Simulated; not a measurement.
# SnTeSe monolayer, Janus: energy less the reference against strain, fitted and tested on a withheld row

System: SnTeSe monolayer, Janus, 1 Sn, 1 Se and 1 Te in the cell.

Method: DFT PBE, scalar-relativistic, plane waves, PAW; PAW set soft_1. Settings shared by all rows: cutoff 420 eV. The width is clamped, so the contraction across the strain that a free sheet shows is left out. Spin-orbit coupling is left out, which can matter for the heavy elements here. The starting cell was built on a prototype and not taken from a measurement. Only the zone centre was solved, so an instability at another wavevector cannot show here.

Energies are extrapolated to zero smearing, and E0 is that at rest; the cell is clamped and the atoms are relaxed; all runs use 12×12×1 k points and Methfessel-Paxton smearing of 0.2 eV.

The table, with one value held back:

| strain (%) | energy less the reference (meV/atom) |
| --- | --- |
| -3 | 4.92 |
| -2 | 2.13 |
| -1 | 0.51 |
| 0 | 0.00 |
| 1 | ? |
| 2 | 2.01 |
| 3 | 4.52 |
| 4 | 8.09 |
| 5 | 12.77 |

Choose a law, fit it, and give the withheld energy less the reference (strain = 1 %).

**Law.** Counted from rest, the energy starts with the square of the strain, and a cubic term holds the first anharmonic part. In symbols, E = c2 x² + c3 x³, x in %, with energy less the reference in meV/atom.

**Fit.** Least squares on 7 rows gives c2 = 0.52726 and c3 = -0.0040049.

| strain (%) | computed | fit | computed − fit |
| --- | --- | --- | --- |
| -3 | 4.92 | 4.853 | 0.067 |
| -2 | 2.13 | 2.141 | -0.011 |
| -1 | 0.51 | 0.531 | -0.021 |
| 2 | 2.01 | 2.077 | -0.067 |
| 3 | 4.52 | 4.637 | -0.117 |
| 4 | 8.09 | 8.180 | -0.090 |
| 5 | 12.77 | 12.681 | 0.089 |

The cubic term is negative, so stretching costs less than compression of the same size.

**Prediction.** At strain = 1 % the law predicts 0.523 meV/atom. The computed value is 0.52 meV/atom, within one unit of its last digit of the prediction. The row lies between fitted rows, so this is an interpolation. The miss is of the size of the rounding of the printed values.

Measured cost of this study's runs, whether or not they are used above (PBE, SnTeSe, 3 atoms, cutoff 420 eV), all on 8 threads of AMD EPYC 7B13 (Zen 3), shared host:

| run | k-mesh | runs | wall time |
| --- | --- | --- | --- |
| cell relaxation | 6×6×1 | 1 | 9.4 s |
| cell relaxation | 12×12×1 | 2 | 17 s each |
| DFPT phonons | 12×12×1 | 9 | 40 to 61 s each |
| relaxation of atoms | 12×12×1 | 8 | 23 to 30 s each |

[Hosts, paths, dates, database ids (printed as entryN), source tags and the programs' standing remarks are cut or masked in the printed files.]
